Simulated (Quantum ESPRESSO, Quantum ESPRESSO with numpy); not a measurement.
# Strain and the band edges of CsH (invented, zincblende type), part 2 of 2

Aim: how do the band edges of CsH (invented, zincblende type) move and split under small strains? The cell was relaxed beforehand at this level; its volume lies 15.6 % over that of the starting entry.

Quantum ESPRESSO 7.5; DFT PBE, scalar-relativistic, plane waves, GBRV ultrasoft pseudopotentials.

So far. Step 10 (Ground state of the strained cell: along z, -1 %): The run ends at a pressure of 0.07 GPa.

## (14) Ground state of the strained cell: shear along [111], -1 %

The cell differs from the one that the last finished run ended in (a 4.996 → 4.897 Å, b 4.996 → 4.897 Å, c 4.996 → 4.897 Å, α 58.7 → 61.3°, β 58.7 → 61.3°, γ 58.7 → 61.3°).

File relax.in:

```
&control
   calculation = 'relax'
   prefix = 'x'
   outdir = './tmp'
   pseudo_dir = './pseudo'
   tprnfor = .true.
   tstress = .true.
   forc_conv_thr = 1.5d-04
   etot_conv_thr = 1.0d-06
   nstep = 40
/
&system
   ibrav = 0
   nat = 2
   ntyp = 2
   ecutwfc = 40.0
   ecutrho = 240.0
   occupations = 'fixed'
   nbnd = 7
/
&electrons
   conv_thr = 1.0d-10
   mixing_beta = 0.7
   electron_maxstep = 100
/
&ions
/
ATOMIC_SPECIES
 Cs    132.9055  Cs.upf
 H       1.0080  H.upf
CELL_PARAMETERS angstrom
    -0.069947943    3.462423188    3.462423188
     3.462423188   -0.069947943    3.462423188
     3.462423188    3.462423188   -0.069947943
ATOMIC_POSITIONS crystal
 Cs     0.000000000   0.000000000   0.000000000
 H      0.250000000   0.250000000   0.250000000
K_POINTS automatic
 4 4 4 0 0 0
```

The run is started by

```sh
OMP_NUM_THREADS=1 mpirun -n 4 pw.x -nk 4 -in relax.in > relax.out
```

It took 17 s on 4 MPI ranks of Arm Neoverse V1, shared host; peak memory 0.24 GiB; 70 s of CPU time.

## (15) Strained cell: shear along [111], -1 %

File bands.in:

```
&control
  verbosity = 'high'
   calculation = 'bands'
   prefix = 'x'
   outdir = './tmp'
   pseudo_dir = './pseudo'
/
&system
  nbnd = 11
   ibrav = 0
   nat = 2
   ntyp = 2
   ecutwfc = 40.0
   ecutrho = 240.0
   occupations = 'fixed'
/
&electrons
  diago_full_acc = .true.
  diago_thr_init = 1.0d-9
   conv_thr = 1.0d-10
   mixing_beta = 0.7
   electron_maxstep = 100
/
ATOMIC_SPECIES
 Cs    132.9055  Cs.upf
 H       1.0080  H.upf
CELL_PARAMETERS angstrom
    -0.069947943    3.462423188    3.462423188
     3.462423188   -0.069947943    3.462423188
     3.462423188    3.462423188   -0.069947943
ATOMIC_POSITIONS crystal
 Cs    -0.001956745  -0.001956745  -0.001956745
 H      0.251956745   0.251956745   0.251956745
K_POINTS crystal
 6
   0.000000000  0.500000000  0.500000000 1
   0.500000000  0.000000000  0.500000000 1
   0.500000000  0.500000000  0.000000000 1
  -0.250000000  0.500000000  0.250000000 1
   0.500000000 -0.250000000  0.250000000 1
  -0.250000000  0.250000000  0.500000000 1
```

The run is started by

```sh
OMP_NUM_THREADS=1 mpirun -n 4 pw.x -nk 4 -in bands.in > bands.out
```

Elapsed: 2.4 s, on 4 MPI ranks; peak memory 0.24 GiB.

From the highest filled level of the list; bands 1 to 5 are filled. Levels at the listed points:

| k1 | k2 | k3 | band 3 (eV) | band 4 (eV) | band 5 (eV) | band 6 (eV) | band 7 (eV) | band 8 (eV) |
| --- | --- | --- | --- | --- | --- | --- | --- | --- |
| 0 | 0.5 | 0.5 | -7.939 | -7.924 | -0.0378 | 2.875 | 4.331 | 7.434 |
| 0.5 | 0 | 0.5 | -7.939 | -7.924 | -0.0378 | 2.875 | 4.331 | 7.434 |
| 0.5 | 0.5 | 0 | -7.939 | -7.924 | -0.0378 | 2.875 | 4.331 | 7.434 |
| -0.25 | 0.5 | 0.25 | -8.032 | -7.937 | 0 | 3.541 | 4.261 | 5.129 |
| 0.5 | -0.25 | 0.25 | -8.032 | -7.937 | 0 | 3.541 | 4.261 | 5.129 |
| -0.25 | 0.25 | 0.5 | -8.032 | -7.937 | 0 | 3.541 | 4.261 | 5.129 |

## (16) Deformation potentials

Levels of different cells share no zero. Differences between bands need none; single edges are taken against the potential at the nuclei and a deep semicore band.

This step: DFT PBE, scalar-relativistic, plane waves, GBRV ultrasoft pseudopotentials (Quantum ESPRESSO with numpy post-processing).

This step gave:

```yaml
bulk_modulus: 6.5 GPa
conduction_volume_potential: 1.818 eV, from the deepest semicore band
valence_volume_potential: 1.22 eV, from the deepest semicore band
c11: 7.3 GPa
c12: 6 GPa
c44: 3 GPa
u_of_the_x_valleys: -1.19 eV, Herring-Vogt Xi_u of that conduction valley
effective_acoustic_potentials: 2.07 eV, electrons, as the scattering model takes them: the volume part, with a shear part where a uniaxial potential or b and d were obtained; below cubic symmetry the r.m.s. over the strain directions that were run, each counted once
volume_deformation_potential_of_the_gap: 0.598 eV, dE_gap/dlnV
pressure_coefficient_of_the_gap: -92.5 meV/GPa
```

Central differences at +-0.01; hydro per unit volume strain; trig: xy = yz = xz; mean over a degenerate set; potential at the nuclei: smooth potential under a Gaussian of 0.2 Å, mean over atoms; neither reference gives absolute potentials. Deformation, by row:

```csv
strain,band,point,kx (Å⁻¹),ky (Å⁻¹),kz (Å⁻¹),"dE/d(strain), from the electrostatic potential at the nuclei (eV)",the same from the deepest semicore band (eV),lowest branch less the mean (eV),highest branch less the mean (eV)
hydro,conduction,X,-0.898,0,0,1.561,1.818,-,-
hydro,valence,W,-0.898,-0.449,0,0.963,1.22,-,-
zz,conduction,X,-0.898,0,0,1.958,2.215,-,-
zz,conduction,X,0,0,-0.898,0.768,1.025,-,-
zz,valence,W,-0.898,-0.449,0,1.064,1.321,-,-
zz,valence,W,-0.898,0,-0.449,0.764,1.021,-,-
trig,conduction,X,-0.898,0,0,-0.017,-0.016,-,-
trig,valence,W,-0.898,-0.449,0,0.003,0.003,-,-
```

One per cent more volume, by uniform scaling, moves the gap of 2.87 eV by +6 meV.

## (17) Results

```
bulk modulus                            : 6.5 GPa
conduction volume potential             : 1.818 eV, from the deepest semicore band
valence volume potential                : 1.22 eV, from the deepest semicore band
C11                                     : 7.3 GPa
C12                                     : 6 GPa
C44                                     : 3 GPa
Ξu of the X valleys                     : -1.19 eV, Herring-Vogt Xi_u of that conduction valley
effective acoustic potentials           : 2.07 eV, electrons, as the scattering model takes them: the volume part, with a shear part where a uniaxial potential or b and d were obtained; below cubic symmetry the r.m.s. over the strain directions that were run, each counted once
volume deformation potential of the gap : 0.598 eV, dE_gap/dlnV
pressure coefficient of the gap         : -92.5 meV/GPa
```

The gap changes by 0.60 eV per unit of uniform volume strain, and by -92 meV per GPa of hydrostatic pressure. Uniform shrinking of the cell narrows the gap. A stretch along a cube axis splits the equivalent conduction valleys, which repopulates them and changes the conductivity mass. Differences between bands need no reference. Shifts of a single edge depend on the reference, and neither one used here is absolute. Spin–orbit coupling is left out, which can shift and split bands of the heavier elements. The structure was built on a prototype and is not known to exist; its stability against other structures was not tested.

[Launcher and loader lines and one remark on files are left out of these logs.]

[Logs are printed without paths, hosts, clocks, repeated set-up lines and the standing remarks that a program may print on its own settings, such as how far it seeks lower states.]

[Hosts, paths, dates, database ids (printed as entryN), source tags and the programs' standing remarks are cut or masked in the printed files.]
